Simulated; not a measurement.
# Phonon-limited resistivity of Ta2Al in the C11b ordering, part 5 of 5

Each step names its level of theory.

So far, coupling constant λ: step 6 (resistivity: q 2×2×2, k 6×6×6, scattering 8×8×8, PBEsol) 0.691; step 7 (electron–phonon run: q 2×2×2, k 8×8×8, scattering 12×12×12, PBEsol) 0.621; step 10 (electron–phonon run: D3(BJ) dispersion, cutoff 350 eV, PBEsol D3(BJ)) 0.64; step 11 (electron–phonon run: finite displacements, step 0.01 Å, PBEsol) 0.692. Also log mean phonon energy ħω_log (meV): step 6 12; step 7 12.7; step 10 12.7; step 11 12.

The structure was built from a prototype and need not be the compound's stable phase.

## Step 12: Coupling and resistivity: q 3×3×3, k 9×9×9, scattering 12×12×12

Level of this step: DFT PBEsol, scalar-relativistic, plane waves, PAW.

The next rung changes the q mesh, which sets the reach of the force constants and couplings; the k mesh of the density and its response; the phonon self-energy between the q points, now taken in.

The input, input.yaml:

```yaml
crystal:
  lattice:
    - [3.4090784622, 0.0, 0.0]
    - [0.0, 3.4090784622, 0.0]
    - [1.7045392311, 1.7045392311, 4.3955329149]
  atoms:
    - { symbol: Al, position: [0.0, 0.0, 0.0] }
    - { symbol: Ta, position: [0.6680069301, 0.6680069301, 0.6639861398] }
    - { symbol: Ta, position: [0.3319930699, 0.3319930699, 0.3360138602] }
kpoints:
  mp_grid: { grid: [9, 9, 9] }
hamiltonian:
  xc: pbesol
scf:
  occupations: { method: methfessel_paxton, width: 0.2 }
output:
  eigenvalues: true
phonons:
  method: dfpt
  qmesh: [3, 3, 3]
  temperatures: { t_max: 1000, t_step: 50 }
  qpath:
    path:
      - [[0.0, 0.0, 0.0], [0.5, 0.5, 0.5], [0.5, 0.5, 0.75], [0.5, 0.0, 0.5], [0.0, 0.0, 0.0], [0.0, 0.0, 0.5], [0.42480985, 0.0, 0.71240493]]
      - [[0.57519015, 0.0, 0.28759507], [0.0, 0.0, 0.0]]
      - [[0.5, 0.5, 0.5], [0.57519015, 0.42480985, 0.5]]
      - [[0.42480985, 0.42480985, 0.92480985], [0.0, 0.0, 0.5]]
    npoints: 10
  electrical_resistivity:
    mesh: [12, 12, 12]
    temperatures: [20.0, 50.0, 77.0, 100.0, 150.0, 200.0, 300.0, 400.0, 600.0, 800.0]
```

Command:

```sh
$ dft run input.yaml --threads 4 --pin off --max-ram 8192MiB --backend cpu --events-out ev --progress --plain --runs-dir out
```

Numbers of over 12 decimals in the logs are rounded to 6 here.

Log:

```text
[...]
Crystal: 3 atoms, lattice volume = 51.084 Å³
Basis set: ecut = 420 eV, 1015 PW (Γ), exchange–correlation on 72×72×72 points (8 copies of the dense FFT grid, shifted against one another)
Bands: 19, of which v1, the nominal top of the filled ones, is band 15 counted from 1 (14 counted from 0)
Symmetry: 16 space group operations
k-points: 75 of 729
[...]
600.00      9.1947e1              no      9.3974e1      9.3974e1      8.7891e1        9.5917e1          9.4276e1
    800.00      1.2061e2              no      1.2354e2      1.2354e2      1.1476e2        1.2657e2          1.2363e2
[...]
vibrations of 27 cells: unjudged by the run; compare a larger repeat
[...]
at the force constants' own smearing the fine mesh and the k-points of their solves give squared frequencies that differ by 7.4 % of the larger at the most, at (0.3333, 0.3333, 0.3333)
[key lines of the parts left out:]
SCF converged after 8 iterations
Free energy (F): -20137.875896 eV
Fermi energy:    15.559295 eV
```

Run time: 13 min. Hardware: 4 threads of Arm Neoverse V1, shared host; peak memory 4.6 GiB; 50 min of CPU time.

This step gave:

```yaml
zero_point_energy: 0.09821 eV/cell
highest_frequency_solved_or_plainly_interpolated: 314.3 cm⁻¹
debye_temperature_second_moment: 365 K
resistivity_at_300_k: 45.12 μΩ cm, mean of the axes
coupling_constant_lambda: 0.6452
density_of_states_at_the_fermi_level: 1.414 states/eV a spin and cell
log_mean_phonon_energy_omega_log: 12.09 meV
transport_coupling_constant_lambda_tr: 0.6689, 0.6689, 0.6607 (xx, yy, zz)
drude_plasma_energy: 4.153, 4.153, 4.287 eV (xx, yy, zz)
resistivity_times_mean_free_path: 11.11, 11.11, 9.559 × 10⁻¹⁶ Ω m² (xx, yy, zz)
```

Solved on the 3×3×3 mesh alone; all other wavevectors are interpolated. The phonon branches at the labelled points (cm⁻¹):

```
     point  branch 1  branch 2  branch 3  branch 4  branch 5  branch 6  branch 7  branch 8  branch 9
         Γ         0         0         0       141       146       146       287       287       310
   halfway        33        84       118       127       140       159       282       287       309
         X        28       105       120       137       144       169       289       291       312
   halfway        42        90       133       135       147       164       290       291       312
         P        67        67       133       148       150       150       290       290       312
   halfway        87        97       125       127       141       156       286       287       312
         N        84       106       118       130       142       154       279       284       312
   halfway        60        74       102       133       137       156       282       286       310
         Γ         0         0         0       141       146       146       287       287       310
   halfway        50        50        84       137       137       165       288       288       303
         M        82        82       116       121       121       185       289       289       298
   halfway        84        88        89       134       137       169       288       288       304
         S        72       105       126       134       140       148       281       284       311
jump to S0        72       105       126       134       140       148       281       284       311
   halfway        71        82       107       126       135       159       280       286       312
         Γ         0         0         0       141       146       146       287       287       310
 jump to X        28       105       120       137       144       169       289       291       312
   halfway        37       105       120       136       145       168       289       291       313
         R        56       106       121       132       146       166       288       290       313
 jump to G        56       106       121       132       146       166       288       290       313
   halfway        91        92       114       126       136       164       286       288       309
         M        82        82       116       121       121       185       289       289       298
```

The phonon branches as a text plot (rows in cm⁻¹; labels by their first letter):

```
    308 |******************************    ********************
    295 |      **********              *****           **** *****
    282 |********       ***************     ***********  ******
    268 |
    255 |
    242 |
    229 |
    216 |
    203 |
    190 |                               **                      *
    177 |                              *  **                  **
    164 |    ********                 *     *     **   ***  **
    151 |**** **   *******************       *****  ********
    138 |*****  ************* *********    ******* ******  *****
    124 |    **  ***   *** *****       *****   *****   **********
    111 |   * *****       ******        ***   ******   ***  *   *
     98 |  *  *    *     **   * *      *   * ** ***       ******
     85 |    *      *  *** *** *      * *****     **        *****
     72 | * *        ***      ****     *     ***   **    *
     59 |                       *    *
     46 |  *        *            **   *             **  *
     33 |** ********             **  *               * *
     20 |***                      ***                 *
      7 |*                         **
         Γ        X  P      N      Γ     M    S|S     ΓR|G      M
```

Some states were left unconverged by the eigensolver. By its own test the run is not converged in the mesh. λ = 0.645 and 45.1 μΩ cm at 300 K, against 0.621 and 43.6 in the run with q 2×2×2, k 8×8×8, scattering 12×12×12 (+3.9 % and +3.6 %). The run's own test puts 12 % between its two finest meshes on the component of the resistivity at 300 K that moves most, more than that change; on the next coarser mesh the mean ρ changes by +4.4 % between the two runs, against +3.6 % on the finest. By the run's own test λ moves by 13 % between its two finest scattering meshes.

## Step 13: All levels side by side

Times are for 4 threads of Arm Neoverse V1, shared host. Results by setting:

```
no.                                    run  resistivity at 300 K (μΩ cm, mean of the axes)  coupling constant λ  log mean phonon energy ħω_log (meV)     time  memory (GiB)
  1     q 2×2×2, k 6×6×6, scattering 8×8×8                                              43               0.6914                                   12     55 s          0.75
  2  q 2×2×2, k 8×8×8, scattering 12×12×12                                           43.57               0.6208                                12.65  1.9 min           1.1
  3  q 3×3×3, k 9×9×9, scattering 12×12×12                                           45.12               0.6452                                12.09   13 min           4.6
```

The runs together, line α²F. Eliashberg function α²F, α²F against phonon energy; read off at these points:

```
phonon energy (meV)  q 2×2×2, k 6×6×6, scattering 8×8×8  q 2×2×2, k 8×8×8, scattering 12×12×12  q 3×3×3, k 9×9×9, scattering 12×12×12
                2.0                              2.2e-4                                 3.3e-4                                0.00215
                4.0                              0.0230                                0.00662                                 0.0132
                6.0                               0.108                                 0.0893                                 0.0963
                8.0                               0.163                                  0.138                                  0.131
               10.0                               0.289                                  0.255                                  0.248
               10.5                               0.349                                  0.292                                  0.310
               12.0                               0.190                                  0.159                                  0.172
               13.2                               0.441                                  0.408                                  0.285
               14.0                               0.233                                  0.207                                  0.218
               16.0                               0.521                                  0.362                                  0.286
               17.4                               0.426                                  0.422                                  0.489
               17.7                               0.435                                  0.448                                  0.473
               18.0                               0.358                                  0.355                                  0.391
               20.0                              0.0724                                 0.0965                                  0.132
               22.0                              9.8e-5                                0.00182                                      0
               24.0                                   0                                      0                                      0
               26.0                                   0                                      0                                      0
               28.0                                   0                                      0                                      0
               30.0                                   0                                      0                                      0
               32.0                                   0                                      0                                      0
               34.0                                   0                                      0                                      0
               35.0                               0.723                                  0.435                                  0.370
               35.6                               0.511                                  0.525                                  0.739
               36.0                               0.163                                  0.225                                  0.232
               38.0                              0.0533                                 0.0587                                 0.0541
```

## Step 14: The variants together

Series, by row:

```
run                             change                          level of theory  method  q mesh or supercell  k mesh  scattering mesh               smearing  volume (Å³/atom)  N(E_F) (states/eV/spin)  lambda  omega_log (meV)  rho 300 K (μΩ cm)  core-minutes  wall (s)
  a                                  -         PBEsol, scalar-relativistic, PAW    dfpt                2x2x2   6x6x6            8x8x8  methfessel_paxton 0.2             17.03                    1.483  0.6914               12                 43           3.4        55
  b                                  -         PBEsol, scalar-relativistic, PAW    dfpt                2x2x2   8x8x8         12x12x12  methfessel_paxton 0.2             17.03                    1.413  0.6208            12.65              43.57           7.1       110
 w0   D3(BJ) dispersion, cutoff 350 eV  PBEsol+D3(BJ), scalar-relativistic, PAW    dfpt                2x2x2   6x6x6            8x8x8  methfessel_paxton 0.2             16.48                    1.407    0.64            12.74              37.79           2.9        47
 w1  finite displacements, step 0.01 Å         PBEsol, scalar-relativistic, PAW      fd                2x2x2   6x6x6            8x8x8  methfessel_paxton 0.2             17.03                    1.483  0.6915               12              43.01           4.6        72
  c                                  -         PBEsol, scalar-relativistic, PAW    dfpt                3x3x3   9x9x9         12x12x12  methfessel_paxton 0.2             17.03                    1.414  0.6452            12.09              45.12            50       770
```

## Step 15: Outcome

```json
{
  "run": "PBEsol, q 3×3×3, k 9×9×9, scattering 12×12×12",
  "coupling constant λ": "0.645",
  "log mean phonon energy ħω_log": "12.1 meV",
  "states at the Fermi level": "1.41 states/eV/spin/cell",
  "resistivity at 300 K": "46.1, 46.1, 43.2 μΩ cm (xx, yy, zz)",
  "Drude plasma energy": "4.15, 4.15, 4.29 eV (xx, yy, zz)",
  "resistivity times mean free path": "11.1, 11.1, 9.56 × 10⁻¹⁶ Ω m² (xx, yy, zz)",
  "change between its two finest scattering meshes": "λ 13 %, resistivity at 300 K 12 %",
  "time of that run": "13 min"
}
```

In words: On the last rung that gave a resistivity at the base settings (q 3×3×3, k 9×9×9, scattering 12×12×12), Ta2Al in the C11b ordering has λ = 0.65 and a phonon-limited resistivity of 45.1 μΩ cm at 300 K. Across the runs of step 13 the resistivity at 300 K runs from 43 μΩ cm, mean of the axes (q 2×2×2, k 6×6×6, scattering 8×8×8) to 45.1 μΩ cm, mean of the axes (q 3×3×3, k 9×9×9, scattering 12×12×12), while the wall time spans a factor of 14. The coupling is moderate (λ = 0.65), so phonons raise the electrons' mass at the Fermi surface by about 65 %, if this value holds on finer meshes. At 800 K the mean free path from ρℓ/ρ falls to about 0.83 nm in the direction where it is shortest, a few atomic spacings, where real metals begin to saturate below the Boltzmann values. By the run's own test λ moves by 13 % between the two scattering meshes. Values of ρ(T) under 50 K rest on the softest modes, mostly interpolated ones, and are the least sure of the table. The high-temperature form ρ = 2π k_B T λ_tr/(ħ ε₀ ω_p²) gives 46.8 μΩ cm along x at 300 K, against 46.1 from the Boltzmann equation. The three lowest branches give 64 % of λ. By the run's own test, which takes the component that moves most, the resistivity at 300 K moves by 12 % between its two finest scattering meshes, so it is not converged. In the run quoted no mode is imaginary at the wavevectors of the 3×3×3 mesh; wavevectors off that mesh are interpolated. On the same meshes, finite displacements, step 0.01 Å moves λ from 0.691 to 0.692 and the resistivity at 300 K from 43 to 43.0 μΩ cm. Only scattering by harmonic phonons counts; impurities, grain boundaries and thermal expansion are left out. Spin–orbit coupling, left out here, matters for Ta. With a dispersion correction, this version's phonons hold the C6 weights fixed as the atoms move. The structure was built by hand as an ordered model, and its stability against other phases was not tested.

[Logs are printed without paths, hosts, clocks, repeated set-up lines and the standing remarks that a program may print on its own settings, such as how far it seeks lower states.]

[Hosts, paths, dates, database ids (printed as entryN), source tags and the programs' standing remarks are cut or masked in the printed files.]
